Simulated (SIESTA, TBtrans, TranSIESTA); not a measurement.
# 1,2-ethanedithiolate between two Ni chains: electron transport, part 2 of 5

How much does the conductance of 1,2-ethanedithiolate between two Ni chains change when one lead's moments are turned? The current runs along the third cell vector; the first and last atoms are layers of the leads.

SIESTA 5.4.2, TranSIESTA 5.4.2 and TBtrans 5.4.2; LDA, numerical atomic orbitals (SZP), PseudoDojo norm-conserving files converted to PSML; Green functions with half-infinite leads (the session's first sound run).

So far. Step 2 (Bulk run of the lead): SIESTA lists orbital radii in bohr. The longest on the lead's atoms, 6.13 bohr, is 3.24 Å, so two such orbitals overlap up to 6.49 Å; the nearest atoms of layers two apart are 10.80 Å apart. The projectors of the pseudopotentials let the Hamiltonian reach a little farther than the overlap.

## 3. Self-consistent junction, 0 V, case parallel

This step: LDA, numerical atomic orbitals (SZP), PseudoDojo norm-conserving files converted to PSML; open system by non-equilibrium Green functions (TranSIESTA 5.4.2).

Now the junction itself. A periodic cycle gives a start, then the density is found from Green functions with open boundaries, summed on a complex contour that starts below the deepest valence shell.

DEV.fdf reads:

```
SystemLabel DEV
NumberOfAtoms 20
NumberOfSpecies 4
%block ChemicalSpeciesLabel
  1 28 Ni
  2 16 S
  3 1 H
  4 6 C
%endblock ChemicalSpeciesLabel
LatticeConstant 1.0 Ang
%block LatticeVectors
  9.405324 0.000000 0.000000
  0.000000 9.000000 0.000000
  0.000000 0.000000 31.551191
%endblock LatticeVectors
AtomicCoordinatesFormat Ang
%block AtomicCoordinatesAndAtomicSpecies
  4.702662 4.500000 1.080000 1
  4.702662 4.500000 3.240000 1
  4.702662 4.500000 5.400000 1
  4.702662 4.500000 7.560000 1
  4.702662 4.500000 9.720000 1
  4.702662 4.500000 11.880000 1
  5.471674 5.231332 13.841294 2
  5.662393 3.371725 15.340352 3
  3.250001 4.106421 15.441768 3
  5.397665 4.426185 15.471673 4
  4.007660 4.573823 16.079517 4
  6.155324 4.893590 16.109422 3
  3.742934 5.628283 16.210840 3
  3.933649 3.768673 17.709895 2
  4.702662 4.500000 19.671191 1
  4.702662 4.500000 21.831191 1
  4.702662 4.500000 23.991191 1
  4.702662 4.500000 26.151191 1
  4.702662 4.500000 28.311191 1
  4.702662 4.500000 30.471191 1
%endblock AtomicCoordinatesAndAtomicSpecies
%block DM.InitSpin
  1 1.00
  2 1.00
  3 1.00
  4 1.00
  5 1.00
  6 1.00
  15 1.00
  16 1.00
  17 1.00
  18 1.00
  19 1.00
  20 1.00
%endblock DM.InitSpin
XC.Functional LDA
XC.Authors PW92
PAO.BasisSize SZP
PAO.EnergyShift 0.01 Ry
PAO.SplitNorm 0.15
Mesh.Cutoff 300 Ry
ElectronicTemperature 300 K
Spin polarized
MaxSCFIterations 200
SCF.MustConverge true
SCF.DM.Tolerance 0.002
SCF.H.Tolerance 0.03 eV
TS.SCF.DM.Tolerance 0.0001
TS.SCF.H.Tolerance 2.205e-04 Ry
SCF.Mixer.Method Pulay
SCF.Mixer.Weight 0.05
SCF.Mixer.History 10
WriteMullikenPop 1
%block kgrid.MonkhorstPack
  1 0 0 0.0
  0 1 0 0.0
  0 0 5 0.0
%endblock kgrid.MonkhorstPack
%block TS.Elecs
  Left
  Right
%endblock TS.Elecs
%block TS.Elec.Left
  HS ELEC.TSHS
  DM-init bulk
  chemical-potential Left
  semi-inf-direction -A3
  electrode-position 1
  bulk true
  Eta 0.0001 eV
  Out-of-core true
  tbt.Out-of-core false
%endblock TS.Elec.Left
%block TS.Elec.Right
  HS ELEC.TSHS
  DM-init bulk
  chemical-potential Right
  semi-inf-direction +A3
  electrode-position end -1
  bulk true
  Eta 0.0001 eV
  Out-of-core true
  tbt.Out-of-core false
%endblock TS.Elec.Right
%block TS.ChemPots
  Left
  Right
%endblock TS.ChemPots
%block TS.ChemPot.Left
  mu V/2
  contour.eq
    begin
      C-Left
      T-Left
    end
%endblock TS.ChemPot.Left
%block TS.Contour.C-Left
  part circle
  from -130.0 eV + V/2 to -10 kT + V/2
  points 40
  method g-legendre
%endblock TS.Contour.C-Left
%block TS.Contour.T-Left
  part tail
  from prev to inf
  points 10
  method g-fermi
%endblock TS.Contour.T-Left
%block TS.ChemPot.Right
  mu -V/2
  contour.eq
    begin
      C-Right
      T-Right
    end
%endblock TS.ChemPot.Right
%block TS.Contour.C-Right
  part circle
  from -130.0 eV - V/2 to -10 kT - V/2
  points 40
  method g-legendre
%endblock TS.Contour.C-Right
%block TS.Contour.T-Right
  part tail
  from prev to inf
  points 10
  method g-fermi
%endblock TS.Contour.T-Right
TS.Elecs.Neglect.Principal true
TS.Contours.Eq.Pole 2.5 eV
%block TS.Contours.nEq
  neq
%endblock TS.Contours.nEq
%block TS.Contour.nEq.neq
  part line
  from -|V|/2 - 5 kT to |V|/2 + 5 kT
  delta 0.02 eV
  method mid-rule
%endblock TS.Contour.nEq.neq
SaveElectrostaticPotential true
DM.UseSaveDM true
SolutionMethod transiesta
TS.Voltage 0 eV
TS.SCF.dQ.Converge false
TS.Contours.nEq.Eta 0.005 eV
```

Run with:

```
> OMP_NUM_THREADS=1 mpirun -n 4 siesta DEV.fdf > parallel.scf0.out
```

The log of the run:

```text
[set-up: chosen lines alone; mixer, timer, moment and ruler lines and repeats of a warning are left out throughout]
                           *  WELCOME TO SIESTA  *
reinit: Reading from file DEV.fdf
reinit: System Label: DEV
Semicore shell(s) with  8 electrons included in the valence for Ni
# WARNING: This information might be incomplete!
siesta: System type = chain
initatomlists: Number of atoms, orbitals, and projectors:     20   208   288
redata: Spin configuration                          = collinear
redata: Mesh Cutoff                                 =   300.0000 Ry
redata: Max. number of SCF Iter                     =      200
Total number of electrons:   240.000000
siesta: k-grid: Number of k-points = 3
ts: Voltage                                         =    0.0000 Volts
ts: Electronic temperature                          =  300.000000 K
ts: Solution method                                 =    BTD
ts:           >> Electrodes <<
ts: >> Left
ts:   Semi-infinite direction for electrode         = negative wrt. E3
ts:   Chemical shift                                =    0.000000 eV
ts:   Electronic temperature                        =  300.000000 K
ts:   Bulk H, S in electrode region                 =    T
ts: >> Right
ts:   Semi-infinite direction for electrode         = positive wrt. E3
ts:   Chemical shift                                =    0.000000 eV
ts:   Electronic temperature                        =  300.000000 K
ts:   Bulk H, S in electrode region                 =    T
ts:            >> Residual contour <<
ts:    Number of poles                              =   16
ts:          >> Equilibrium contour <<
 Left principal cell is perfect!
 Right principal cell is perfect!
Attempting to read DM, EDM from TSDE file... Failed...
Attempting to read DM from file... Failed...
transiesta: Initialization run using siesta
InitMesh: MESH = 100 x 96 x 360 = 3456000
InitMesh: Mesh cutoff (required, used) =   300.000   312.431 Ry
[...]
iscf     Eharris(eV)        E_KS(eV)     FreeEng(eV)     dDmax    Ef(eV) dHmax(eV)
   scf:    1   -55612.293743   -55622.656899   -55622.804323  0.806975 -1.809315 20.548047
   scf:    2   -55201.007593   -55499.095409   -55499.196952  0.659463 -1.884092 76.519132
   scf:    3   -54972.125767   -55497.245503   -55497.366641  0.933511 -2.077939 55.687788
   scf:    4   -55508.910811   -55578.042403   -55578.183863  0.547654 -2.094471 29.460927
   scf:    5   -55410.941587   -55559.511111   -55559.588183  0.608664 -2.314630 33.858447
   scf:    6   -55604.906470   -55625.116115   -55625.266760  0.663184 -2.417333 23.007723
   scf:    7   -55628.209200   -55626.780368   -55626.930969  0.036956 -2.420077 22.406451
   scf:    8   -55640.618383   -55634.637870   -55634.796035  0.051901 -2.421785 15.482759
   scf:    9   -55638.788479   -55640.894738   -55641.073637  0.258195 -2.374584  3.520767
   scf:   10   -55638.268787   -55640.402526   -55640.576054  0.107174 -2.384348  5.126437
   scf:   11   -55638.522107   -55639.678055   -55639.849033  0.034782 -2.393031  7.699184
   scf:   12   -55636.169597   -55638.276881   -55638.442138  0.047318 -2.419788 11.146937
[... 137 further cycles ...]
ts-scf:   10   -67192.148219   -67193.607705   -67193.607705  0.098313 -2.404823  5.803146
ts-q:         D        E1        C1        E2        C2         dQ    Qup-Qdn
ts-q:    95.461    71.404     0.607    71.404     0.607  0.787E-01  0.173E+02
ts-scf:   11   -67194.631584   -67194.455230   -67194.455230  0.115725 -2.404823  0.554943
ts-q:    95.445    71.404     0.607    71.404     0.607  0.618E-01  0.173E+02
ts-scf:   12   -67194.361492   -67194.408662   -67194.408662  0.011786 -2.404823  0.114162
ts-q:    95.435    71.404     0.608    71.404     0.608  0.540E-01  0.173E+02
ts-scf:   13   -67194.443315   -67194.424757   -67194.424757  0.001476 -2.404823  0.173781
ts-q:    95.442    71.404     0.608    71.404     0.608  0.608E-01  0.173E+02
ts-scf:   14   -67194.465506   -67194.446706   -67194.446706  0.003792 -2.404823  0.037239
ts-q:    95.442    71.404     0.608    71.404     0.608  0.609E-01  0.173E+02
ts-scf:   15   -67194.473798   -67194.460290   -67194.460290  0.001303 -2.404823  0.072765
ts-q:    95.441    71.404     0.608    71.404     0.608  0.599E-01  0.173E+02
ts-scf:   16   -67194.454750   -67194.457334   -67194.457334  0.000497 -2.404823  0.045096
ts-q:    95.441    71.404     0.608    71.404     0.608  0.595E-01  0.173E+02
ts-scf:   17   -67194.455712   -67194.456471   -67194.456471  0.000764 -2.404823  0.005836
ts-q:    95.440    71.404     0.608    71.404     0.608  0.591E-01  0.173E+02
ts-scf:   18   -67194.457832   -67194.457079   -67194.457079  0.000352 -2.404823  0.006968
ts-q:    95.440    71.404     0.608    71.404     0.608  0.591E-01  0.173E+02
ts-scf:   19   -67194.458920   -67194.457997   -67194.457997  0.000161 -2.404823  0.004558
ts-q:    95.440    71.404     0.608    71.404     0.608  0.591E-01  0.173E+02
ts-scf:   20   -67194.459427   -67194.458725   -67194.458725  0.000217 -2.404823  0.002938
ts-q:    95.440    71.404     0.608    71.404     0.607  0.591E-01  0.173E+02
ts-scf:   21   -67194.458811   -67194.458756   -67194.458756  0.000062 -2.404823  0.001869
SCF Convergence by DM+H criterion
max |DM_out - DM_in|         :     0.0000623468
max |H_out - H_in|      (eV) :     0.0018692276
     Q(TS) - Q(dev)          :     0.0590805960
SCF cycle converged after 21 iterations
[...]
siesta: E_KS(eV) =           -55642.7779
[...]
Max    2.950617    constrained
[...]
Max    2.950617    constrained
[...]
transiesta: Charge distribution, target =    240.00000
Total charge                  [Q]  :    128.66632    111.39276    240.05908
Device                        [D]  :     50.82900     44.61125
Left                          [E1] :    38.49884     32.90499
Left                 / device [C1] :     0.28033      0.32717
Right                         [E2] :    38.49884     32.90499
Right                / device [C2] :     0.28033      0.32717
Other                         [O]  :      0.27897      0.31720
Excess charge                [dQ]  :  5.90806E-02
[...]
siesta: Final energy (eV):
siesta:  Band Struct. =   -7832.353837
siesta:       Kinetic =   26750.928348
siesta:       Hartree =   49951.034457
siesta:         Edftu =       0.000000
siesta:       Eso     =       0.000000
siesta:    Ext. field =       0.000000
siesta:         Exch. =   -6714.069953
siesta:         Corr. =    -545.776763
siesta:     Bulk bias =       0.000000
siesta:   Exch.-corr. =   -7259.846716
siesta:  Ion-electron = -126917.166930
siesta:       Ion-ion =    1832.272983
siesta:       Ekinion =       0.000000
siesta: D3 dispersion =       0.000000
siesta:         Total =  -55642.777859
ts:         E-dN  =       0.000000
ts:     Band Stru =   -2766.563699
ts:       Kinetic =    9234.331870
ts:      Ion-elec = -120952.251349
ts:         Total =  -67194.458756
siesta:         Fermi =      -2.404823
siesta: Atomic forces (eV/Ang):
siesta:      1    0.000026    0.000011   -0.008059
siesta:      2    0.000228    0.000106   -0.002871
siesta:      3    0.029003    0.021816    0.461059
siesta:      4   -0.099051   -0.059194   -0.470188
siesta:      5    0.238445    0.180648   -0.139597
siesta:      6    0.433759    0.255503    0.570878
siesta:      7   -0.404851    0.474060   -2.950617
siesta:      8    0.425290   -2.236366    0.147778
siesta:      9   -1.456043   -0.912825   -1.486379
siesta:     10   -2.111336    0.582614   -1.360298
siesta:     11    2.111379   -0.582571    1.360258
siesta:     12    1.456011    0.912808    1.486368
siesta:     13   -0.425294    2.236347   -0.147762
siesta:     14    0.404820   -0.474095    2.950582
siesta:     15   -0.433735   -0.255474   -0.570720
siesta:     16   -0.238444   -0.180646    0.139638
siesta:     17    0.099051    0.059192    0.470173
siesta:     18   -0.029004   -0.021816   -0.461107
siesta:     19   -0.000228   -0.000106    0.002836
siesta:     20   -0.000026   -0.000011    0.008028
siesta: ----------------------------------------
siesta:    Tot    0.000001   -0.000000   -0.000001
[...]
WARNING: BASIS_ENTHALPY and BASIS_HARRIS_ENTHALPY files are deprecated. They will be removed in future releases.
[...]
Mulliken Atomic Populations:
Atom #   charge [q] valence [e]      Sz [e]  Species
     1    -0.000000   18.000000    1.388906  Ni
     2     0.000000   18.000000    1.388906  Ni
     3    -0.003418   18.003418    1.389167  Ni
     4    -0.002251   18.002251    1.384340  Ni
     5    -0.064229   18.064229    1.486027  Ni
     6     0.312829   17.687171    1.453083  Ni
     7    -0.164358    6.164358    0.137657  S
     8     0.190831    0.809169    0.002494  H
     9     0.188159    0.811841    0.000759  H
    10    -0.487106    4.487106    0.005440  C
    11    -0.487107    4.487107    0.005440  C
    12     0.188158    0.811842    0.000759  H
    13     0.190832    0.809168    0.002494  H
    14    -0.164377    6.164377    0.137648  S
    15     0.312819   17.687181    1.453068  Ni
    16    -0.064196   18.064196    1.486049  Ni
    17    -0.002248   18.002248    1.384340  Ni
    18    -0.003417   18.003417    1.389167  Ni
    19    -0.000000   18.000000    1.388906  Ni
    20     0.000000   18.000000    1.388906  Ni
-------------------------------------------
 Total    -0.059081               17.273555
[...]
dhscf: Vacuum level (max, mean) =    1.440215    0.331955 eV
[...]
Job completed
Job completed
```

Run time: 87 s. Hardware: 4 MPI ranks of Arm Neoverse V2, shared host; peak memory 1.2 GiB.

This step gave:

- orbitals: 208
- excess charge of the open region: 0.0591 e

Mulliken moment by atom:

```
atom  Mulliken moment (μB)
 Ni1                  1.39
 Ni2                  1.39
 Ni3                  1.39
 Ni4                  1.38
 Ni5                  1.49
 Ni6                  1.45
  S7                  0.14
  H8                  0.00
  H9                  0.00
 C10                  0.01
 C11                  0.01
 H12                  0.00
 H13                  0.00
 S14                  0.14
Ni15                  1.45
Ni16                  1.49
Ni17                  1.38
Ni18                  1.39
Ni19                  1.39
Ni20                  1.39
```

The open region is not held to a fixed charge; it ends 0.059 electron over neutrality, which can shift levels. The largest force on an atom between the electrode layers and over 3 Å from them is 3.0 eV/Å, so this geometry lies far from its minimum at this level.

(Continued in part 3 of 5.)

[Logs are printed without paths, hosts, clocks, repeated set-up lines and the standing remarks that a program may print on its own settings, such as how far it seeks lower states.]

[Hosts, paths, dates, database ids (printed as entryN), source tags and the programs' standing remarks are cut or masked in the printed files.]

[The hand estimate by Mott's formula is printed only where it lies within 25 % of the full integral.]
